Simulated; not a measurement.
# 1T-ZrS2 monolayer in a perpendicular field, part 3 of 4

Aim: how the 1T-ZrS2 monolayer screens a field along its normal, and what the field does to its bands. A positive field points along +c.

Plane-wave DFT, r2SCAN-D4, built-in PAW (set soft_1); PAW set soft_1 (the session's first sound run).

So far, gap on the k-mesh (eV): step 3 (single point, field 0) 1.56; step 4 (field 0.1 V/Å) 1.56; step 5 (field -0.1 V/Å) 1.56; step 6 (field 0.5 V/Å) 1.57; step 7 (field -0.3 V/Å) 1.57.

## 9. Relaxing in the field, field 0.1 V/Å

This step: plane-wave DFT, r2SCAN-D4, built-in PAW (set soft_1); PAW set soft_1.

Now the atoms may follow the field. A weak field makes forces of meV/Å to tens of meV/Å, so the force tolerance is set well below the usual one.

File input.yaml:

```yaml
crystal:
  lattice:
    - [3.6855733273, 0.0, 0.0]
    - [-1.8427866636, 3.1918001289, 0.0]
    - [0.0, 0.0, 20.8741642621]
  atoms:
    - { symbol: S, position: [0.6666666667, 0.3333333333, 0.431154986] }
    - { symbol: Zr, position: [0.0, 0.0, 0.5] }
    - { symbol: S, position: [0.3333333333, 0.6666666667, 0.568845014] }
kpoints:
  mp_grid: { grid: [12, 12, 1] }
hamiltonian:
  xc: r2scan
  dispersion: d4
  pseudopotentials: { kind: paw, paw: { folder: soft_1 } }
scf:
  occupations: { method: fermi_dirac, width: 0.02585 }
  convergence: { dr2_threshold: 1.0e-10 }
efield:
  axis: 3
  dipole_correction: true
  ramp_position: 0.9401
  ramp_width: 0.1198
  amplitude: 0.1
relax:
  f_tol: 0.001
  max_steps: 60
output:
  write_potential: true
  write_density: true
  volumetric_format: npy
```

Started as:

```console
$ dft run input.yaml --threads 4 --pin off --max-ram 6144MiB --backend cpu --events-out ev --progress --plain --runs-dir out
```

Numbers of over 12 decimals in the logs are rounded to 6 here.

What it wrote:

```text
[...]
Crystal: 3 atoms, lattice volume = 245.556 Å³
Basis set: ecut = 500 eV, 6257 PW (Γ), exchange–correlation on 108×108×640 points (64 copies of the dense FFT grid, shifted against one another)
Bands: 16, of which v1, the nominal top of the filled ones, is band 12 counted from 1 (11 counted from 0)
Symmetry: 6 space group operations
k-points: 19 of 144 (time reversal used)
[...]
SCF iter   1: F=—  HF=-6012.833188 eV  |F-HF|=—  |Δ(HF+E_count)|=         —  Δρ=2.81e-2  dr2=3.20e0  dr2_τ=1.25e-1  ethr=3.10e-3  p=0.000 e·Å  D=1.07e-14 V/Å  ΔV_dip=-0.00 eV  dr2_dipole=9.59e-3  V_vac-E_F(+/−)=8.00/6.23 eV  ⟨swp⟩=10.7  Hψ=2362  notcnv=0
[...]
SCF iter  13: F=-6012.204595 eV  HF=-6012.204595 eV  |F-HF|=9.55e-11  |Δ(HF+E_count)|=  2.27e-11  Δρ=9.38e-8  dr2=7.62e-11  dr2_τ=1.37e-12  ethr=1.00e-12  p=0.030 e·Å  D=2.22e-2 V/Å  ΔV_dip=-0.46 eV  dr2_dipole=1.69e-11  V_vac-E_F(+/−)=6.65/5.34 eV  ⟨swp⟩=8.0  Hψ=1746  notcnv=0
SCF 1 converged in 13 iterations: F = -6012.204595 eV  dr2 = 7.62e-11
[...]
relax step   1: F+E_penalty+E_count = -6012.20459465 eV  Δ(F+E_penalty+E_count) = +0.000e0 eV  max|allowed force component| = 4.476e-2 eV/Å  Δτ_max = 0.0000 Å  (13 SCF iters, accepted)
[...]
SCF iter   9: F=-6012.204624 eV  HF=-6012.204624 eV  |F-HF|=1.27e-11  |Δ(HF+E_count)|=  1.56e-10  Δρ=1.62e-7  dr2=4.50e-11  dr2_τ=6.21e-12  ethr=1.00e-12  p=0.032 e·Å  D=2.37e-2 V/Å  ΔV_dip=-0.49 eV  dr2_dipole=1.62e-12  V_vac-E_F(+/−)=6.64/5.36 eV  ⟨swp⟩=8.0  Hψ=1762  notcnv=0
SCF 2 converged in 9 iterations: F = -6012.204624 eV  dr2 = 4.50e-11
relax step   2: F+E_penalty+E_count = -6012.20462408 eV  Δ(F+E_penalty+E_count) = -2.942e-5 eV  max|allowed force component| = 3.174e-2 eV/Å  Δτ_max = 0.0030 Å  (9 SCF iters, accepted)
SCF iter   1: F=—  HF=-6012.204584 eV  |F-HF|=—  |Δ(HF+E_count)|=         —  Δρ=5.60e-5  dr2=4.28e-5  dr2_τ=8.56e-5  ethr=1.83e-6  p=0.032 e·Å  D=2.37e-2 V/Å  ΔV_dip=-0.49 eV  dr2_dipole=1.15e-5  V_vac-E_F(+/−)=6.64/5.36 eV  ⟨swp⟩=2.6  Hψ=733  notcnv=0
[...]
SCF iter   7: F=-6012.204654 eV  HF=-6012.204654 eV  |F-HF|=1.91e-11  |Δ(HF+E_count)|=  1.06e-10  Δρ=2.26e-7  dr2=6.13e-11  dr2_τ=4.45e-12  ethr=1.00e-12  p=0.031 e·Å  D=2.30e-2 V/Å  ΔV_dip=-0.48 eV  dr2_dipole=7.42e-13  V_vac-E_F(+/−)=6.64/5.35 eV  ⟨swp⟩=7.1  Hψ=2083  notcnv=0
SCF 3 converged in 7 iterations: F = -6012.204654 eV  dr2 = 6.13e-11
relax step   3: F+E_penalty+E_count = -6012.20465448 eV  Δ(F+E_penalty+E_count) = -3.040e-5 eV  max|allowed force component| = 1.811e-4 eV/Å  Δτ_max = 0.0013 Å  (7 SCF iters, accepted)
[...]
the band table was solved once a step of the walk had ended and its energy, with any forces and stress, was formed, with the checks that follow a solve (2306 applications of the Hamiltonian). They found nothing against the state; the energy, forces and stress were not computed again (output.eigenvalues in the input reference)
[...]
SCF iter   2: F=-6012.204654 eV  HF=-6012.204654 eV  |F-HF|=1.46e-11  |Δ(HF+E_count)|=  3.37e-11  Δρ=1.20e-7  dr2=3.27e-11  dr2_τ=2.41e-12  ethr=1.00e-12  p=0.031 e·Å  D=2.30e-2 V/Å  ΔV_dip=-0.48 eV  dr2_dipole=2.71e-12  V_vac-E_F(+/−)=6.64/5.35 eV  ⟨swp⟩=7.8  Hψ=1625  notcnv=0
SCF 4 converged in 2 iterations: F = -6012.204654 eV  dr2 = 3.27e-11
[...]
SCF converged after 2 iterations
Free energy (F): -6012.204654 eV
[...]
Internal energy: -6012.204654 eV  (E = F + TS)
E sigma→0 (E₀):  -6012.204654 eV
Fermi energy:    -2.290169 eV
Dipole field:    D = 0.023035 V/Å  (p = 0.031259 e·Å, saw-weighted, corrected)
Work function:   not extracted (applied field tilts the vacuum); planar V_es + V_field profile in the machine report
[...]
--- Forces (eV/Å), atoms counted from 1 ---
  atom   1  S     -0.00000000    -0.00000000     0.00018649
  atom   2  Zr     0.00000000     0.00000000    -0.00004922
  atom   3  S      0.00000000     0.00000000    -0.00012638
  max |Σ_I F_I| component: 1.09e-5 eV/Å
--- Band table (eV; the first three rows and the last of 19) ---
  k-point 0: bands = [... 8 lower, -5.8018, -3.8313, -3.0644, -3.0644, -1.0358, -1.0358, 0.0291, 2.5910]
  k-point 1: bands = [... 8 lower, -5.7588, -3.6742, -3.5016, -3.2543, -0.9620, -0.7949, 0.1128, 2.2540]
  k-point 2: bands = [... 8 lower, -5.6518, -4.4179, -3.6149, -3.4207, -0.9872, -0.3023, 0.3424, 1.8694]
  k-point 18: bands = [... 8 lower, -6.1506, -4.8570, -4.8366, -4.5918, -0.3110, 0.5145, 0.5256, 2.6212]
--- Relaxed structure (3 steps of the walk, 3 accepted, 0 SCFs on fresh bases) ---
  F+E_penalty+E_count = -6012.20465448 eV   max|allowed force component| = 1.811e-4 eV/Å
  atoms:
    - { symbol: S, position: [0.666667, 0.333333, 0.431119] }
    - { symbol: Zr, position: [0, 0, 0.500085] }
    - { symbol: S, position: [0.333333, 0.666667, 0.568796] }
```

It took 16 s on 4 threads of Arm Neoverse V2, shared host; peak memory 0.9 GiB; 60 s of CPU time.

No atom moved by 0.005 Å in the relaxation.

Numbers from this step:

```
dipole along the normal : 0.03126 e·Å
```

The relaxation took 3 steps and lowered the energy by 6.0e-5 eV; the largest force on the free atoms ends at 1.8e-4 eV/Å.

The dipole is 0.0313 e·Å, and the gap on the mesh 1.565 eV.

## 10. Field on, atoms free, field -0.1 V/Å

The opposite sign, again from the field-free geometry; the difference of the two cancels what relaxes without a field.

input.yaml: that of step 9 with these lines changed.

```diff
@@ -23,3 +23,3 @@
   ramp_width: 0.1198
-  amplitude: 0.1
+  amplitude: -0.1
 relax:
```

What it wrote:

```text
[...]
Crystal: 3 atoms, lattice volume = 245.556 Å³
Basis set: ecut = 500 eV, 6257 PW (Γ), exchange–correlation on 108×108×640 points (64 copies of the dense FFT grid, shifted against one another)
Bands: 16, of which v1, the nominal top of the filled ones, is band 12 counted from 1 (11 counted from 0)
Symmetry: 6 space group operations
k-points: 19 of 144 (time reversal used)
[...]
k-point 18: bands = [... 8 lower, -6.1506, -4.8570, -4.8366, -4.5918, -0.3110, 0.5145, 0.5256, 2.6212]
--- Relaxed structure (3 steps of the walk, 3 accepted, 0 SCFs on fresh bases) ---
  F+E_penalty+E_count = -6012.20465448 eV   max|allowed force component| = 1.786e-4 eV/Å
  atoms:
    - { symbol: S, position: [0.666667, 0.333333, 0.431204] }
    - { symbol: Zr, position: [0, 0, 0.499915] }
    - { symbol: S, position: [0.333333, 0.666667, 0.568881] }
[key lines of the parts left out:]
SCF converged after 2 iterations
Free energy (F): -6012.204654 eV
Fermi energy:    -2.290169 eV
Dipole field:    D = -0.023034 V/Å  (p = -0.031258 e·Å, saw-weighted, corrected)
```

Elapsed: 16 s, on 4 threads; peak memory 0.91 GiB.

No atom moved by 0.005 Å in the relaxation.

This step gave:

```yaml
dipole_along_the_normal: -0.03126 e·Å
```

The relaxation took 3 steps and lowered the energy by 6.0e-5 eV; the largest force on the free atoms ends at 1.8e-4 eV/Å.

The dipole is -0.0313 e·Å, and the gap on the mesh 1.565 eV.

## 11. Response, atoms relaxed

This step: plane-wave DFT, r2SCAN-D4, built-in PAW (set soft_1); response to a field along the normal, atoms relaxed; PAW set soft_1.

The same analysis on the two relaxed runs holds the ionic part too; their mesh is coarser, so small differences from the held value can come from that.

This step gave:

```yaml
equivalent_conductor_thickness_p_eps_0ae: 4.808 Å
```

Dipole of the cell against applied field:

```csv
applied field (V/Å),dipole of the cell (e·Å)
-0.1000,-0.0313
0.1000,0.0313
```

Local field over the applied field, running mean. From the potentials at -0.1 and 0.1 V/Å; running mean over 2.5 Å. Table of local field over applied field by z:

z (Å), local field over applied field and a bar from the least value:
```
      4.5      1.000 ##############################
      5.0      0.998 ##############################
      5.5      0.994 ##############################
      6.0      0.979 #############################
      6.5      0.933 ############################
      7.0      0.813 #########################
      7.5      0.692 ######################
      8.0      0.583 ###################
      8.5      0.494 #################
      9.0      0.232 ##########
      9.5      0.015 ####
     10.0     -0.132 
     10.5     -0.103 #
     11.0     -0.111 #
     11.5      0.059 #####
     12.0      0.300 ###########
     12.5      0.535 ##################
     13.0      0.607 ####################
     13.5      0.717 #######################
     14.0      0.852 ##########################
     14.5      0.950 #############################
     15.0      0.985 ##############################
     15.5      0.996 ##############################
     16.0      0.999 ##############################
     16.5      1.000 ##############################
```

Electrons, planar mean, per unit field. Table of induced electron density by z:

z (Å), induced electron density (e/Å³ per V/Å) and a bar from the least value:
```
      4.5     0.0000 ##############
      5.0     0.0000 ##############
      5.5     0.0000 ##############
      6.0     0.0001 ##############
      6.5     0.0003 ##############
      7.0     0.0009 ###############
      7.5     0.0026 ################
      8.0     0.0056 ###################
      8.5     0.0047 ##################
      9.0    -0.0006 ##############
      9.5    -0.0090 #######
     10.0    -0.0189 
     10.5     0.0022 ################
     11.0     0.0208 ##############################
     11.5     0.0050 ##################
     12.0     0.0001 ##############
     12.5    -0.0060 ##########
     13.0    -0.0048 ###########
     13.5    -0.0020 #############
     14.0    -0.0007 ##############
     14.5    -0.0002 ##############
     15.0    -0.0001 ##############
     15.5     0.0000 ##############
     16.0     0.0000 ##############
     16.5     0.0000 ##############
```

The induced dipole is that of a conductor 4.81 Å thick.

## 12. Varying the input: magnetization = {"spin_polarized": true}

This step: plane-wave DFT, r2SCAN-D4, built-in PAW (set soft_1), but for the change named below.

A run with a changed input: it repeats the earlier run at 0.1 V/Å with magnetization to spin_polarized: true.

input.yaml, the sections that differ from step 10:

```yaml
crystal:
  lattice:
    - [3.6855733273, 0.0, 0.0]
    - [-1.8427866636, 3.1918001289, 0.0]
    - [0.0, 0.0, 20.8741642621]
  atoms:
    - { symbol: S, position: [0.6666666667, 0.3333333333, 0.431154986], spin: 3.0 }
    - { symbol: Zr, position: [0.0, 0.0, 0.5], spin: 2.0 }
    - { symbol: S, position: [0.3333333333, 0.6666666667, 0.568845014], spin: 1.0 }
kpoints:
  mp_grid: { grid: [18, 18, 1] }
  band_path:
    path: [[0, 0, 0], [0.5, 0, 0], [0.33333333, 0.33333333, 0], [0, 0, 0]]
    npoints: 16
efield:
  axis: 3
  dipole_correction: true
  ramp_position: 0.9401
  ramp_width: 0.1198
  amplitude: 0.1
magnetization:
  spin_polarized: true
# hamiltonian, scf, output: as in step 10
# relax: removed
```

What it wrote:

```text
Warning: where an SCF of this run starts from atoms to list the orders of its open shells, S (site 0, from 0) starts with 2.00 μB on its 3p shell, in the place of the 3.00 μB that the deck gives it: its open shells can hold no more by Hund's first rule. To start from spheres of the given moment, type scf.initial_density.shell_occupations: []
[...]
Crystal: 3 atoms, lattice volume = 245.556 Å³
Basis set: ecut = 500 eV, 6257 PW (Γ), exchange–correlation on 108×108×640 points (64 copies of the dense FFT grid, shifted against one another)
Bands: 19, of which v1, the nominal top of the filled ones, is band 12 counted from 1 (11 counted from 0)
Symmetry: 6 space group operations
k-points: 37 of 324 (time reversal used)
[...]
Starting moments: Σ|m| = 6 μB on 3 of 3 sites
[...]
SCF iter   1: F=—  HF=-6005.943742 eV  |F-HF|=—  |Δ(HF+E_count)|=         —  Δρ=2.44e-2 (↑2.18e-2 ↓2.44e-2)  dr2=1.34e0  dr2_τ=1.06e-1  dr2_m=1.04e0  M=0.943 μB ∫|m|=0.967 μB  β_m=0.37  ethr=3.10e-3  p=0.000 e·Å  D=6.11e-15 V/Å  ΔV_dip=-0.00 eV  dr2_dipole=4.76e-3  V_vac-E_F(+/−)=6.97/5.19 eV  ⟨swp⟩=12.6  Hψ=11845  notcnv=0
[...]
spin=Collinear: LDOS preconditioning applied to the charge; magnetization (m = ρ↑ − ρ↓) channel mixes plain (no charge-response kernel on spin).
SCF iter   2: F=—  HF=-6008.203742 eV  |F-HF|=—  |Δ(HF+E_count)|=    2.26e0  Δρ=1.84e-2 (↑1.74e-2 ↓1.84e-2)  dr2=5.24e-1  dr2_τ=5.74e-3  dr2_m=6.32e-1  M=0.353 μB ∫|m|=0.437 μB  β_m=0.30  ethr=3.10e-3  p=0.006 e·Å  D=4.72e-3 V/Å  ΔV_dip=-0.10 eV  dr2_dipole=6.18e-3  V_vac-E_F(+/−)=6.57/4.90 eV  ⟨swp⟩=2.8  Hψ=2929  notcnv=0  defer=130  κ⁻¹=1.0e0(r=1)
[...]
SCF iter  19: F=-6012.204622 eV  HF=-6012.204622 eV  |F-HF|=6.37e-12  |Δ(HF+E_count)|=  2.44e-10  Δρ=1.74e-8 (↑1.74e-8 ↓1.64e-8)  dr2=6.41e-12  dr2_τ=4.65e-14  dr2_m=3.97e-13  M=0.000 μB ∫|m|=0.000 μB  ethr=1.00e-12  p=0.030 e·Å  D=2.22e-2 V/Å  ΔV_dip=-0.46 eV  dr2_dipole=1.17e-12  V_vac-E_F(+/−)=6.66/5.35 eV  ⟨swp⟩=2.9  Hψ=3900  notcnv=0
SCF 1 converged in 19 iterations: F = -6012.204622 eV  dr2 = 6.41e-12
[...]
WARN: the starting moments were not kept: the SCF closed with an absolute magnetisation of 1.4e-6 μB, where they sum to 6 μB in size (3 sites). That is at most 0.1 of that sum. Measured as dr2_m measures the in/out step, that magnetisation stands 2.1e-13 eV from none, at or under the dr2_threshold of 1.0e-10 eV: it is no larger than a step whose dr2_m would equal this threshold. The system may hold no moment; this SC [...]
[...]
this state was not tested for a lower state beside it, because the mixer in use, unlike msr1, does not test its closes by its own steps (another_mixer; see scf.mixing.algorithm and scf.lower_state_search)
[...]
SCF converged after 19 iterations
an eigenvalue changed by more than its tolerance at an iteration that met the thresholds in force, so the SCF went on 2 times, its first undamped step at iteration 18: the last check found none over its tolerance
Magnetization: 0.0000 μB (12.0000 up, 12.0000 down)
Absolute magnetization: 0.0000 μB (∫|ρ↑−ρ↓|, with the PAW one-centre terms)
[...]
Per-site moments (μB) at R_I (Å): [(3.720174199404843e-7, 1.059171), (-2.27228777821756e-7, 1.059171), (1.873608003663107e-7, 1.059171)]
Free energy (F): -6012.204622 eV
[...]
Internal energy: -6012.204622 eV  (E = F + TS)
E sigma→0 (E₀):  -6012.204622 eV
Fermi energy:    -2.294613 eV
Dipole field:    D = 0.022157 V/Å  (p = 0.030068 e·Å, saw-weighted, corrected)
Work function:   not extracted (applied field tilts the vacuum); planar V_es + V_field profile in the machine report
[...]
--- Band table (eV; the first three rows and the last of 74) ---
  k-point 0 ↑: bands = [... 8 lower, -5.8012, -3.8313, -3.0643, -3.0643, -1.0357, -1.0357, 0.0285, 2.5903, ... 3 higher]
  k-point 1 ↑: bands = [... 8 lower, -5.7817, -3.7526, -3.2754, -3.1556, -0.9912, -0.9213, 0.0653, 2.4123, ... 3 higher]
  k-point 2 ↑: bands = [... 8 lower, -5.7274, -3.7959, -3.5671, -3.3706, -0.9492, -0.6411, 0.1769, 2.0955, ... 3 higher]
  k-point 36 ↓: bands = [... 8 lower, -6.1505, -4.8609, -4.8327, -4.5917, -0.3108, 0.5180, 0.5217, 2.6221, ... 3 higher]
```

The job ended after 46 s (4 threads; peak memory 1.2 GiB; 3 min of CPU time).

Numbers from this step:

| Property | Result |
| --- | --- |
| dipole along the normal | 0.03007 e·Å |

Deep bands are left out, so band numbers here count from the lowest band kept and differ from the log's. The electronic bands at the labelled points (eV, zero at the Fermi level of the run, which the smearing sets inside the gap; # counts the bands kept):

```csv
point,up #5,up #6,up #7,up #8,down #5,down #6,down #7,down #8
Γ,-0.77,-0.77,1.26,1.26,-0.77,-0.77,1.26,1.26
halfway,-1.61,-1.15,1.15,2.45,-1.61,-1.15,1.15,2.45
M,-1.88,-1.74,0.80,2.99,-1.88,-1.74,0.80,2.99
halfway,-2.55,-1.95,1.45,2.93,-2.55,-1.95,1.45,2.93
K,-2.54,-2.30,1.98,2.81,-2.54,-2.30,1.98,2.81
halfway,-2.26,-1.18,1.74,1.99,-2.26,-1.18,1.74,1.99
Γ,-0.77,-0.77,1.26,1.26,-0.77,-0.77,1.26,1.26
```

```csv
quantity,this run,earlier run,difference
dipole along the normal (e·Å),0.03007,0.03008,-8.5e-6
gap along the path (eV),1.565,1.565,1.5e-5
gap on the k-mesh (eV),1.565,1.565,4.8e-7
```

Nothing in the table moves by 0.01 in its unit (for the dipole 0.5 % and 5e-5 e·Å). The run took 19 SCF cycles against 13.

No band crosses the Fermi level on this path.

[end of part 3 of 4]

[Logs are printed without paths, hosts, clocks, repeated set-up lines and the standing remarks that a program may print on its own settings, such as how far it seeks lower states.]

[Hosts, paths, dates, database ids (printed as entryN), source tags and the programs' standing remarks are cut or masked in the printed files.]

[Maps of the electrostatic potential energy from the program leave out the sawtooth potential of an applied field or a dipole correction, so their vacuum need not be flat; planar profiles and work functions include it.]
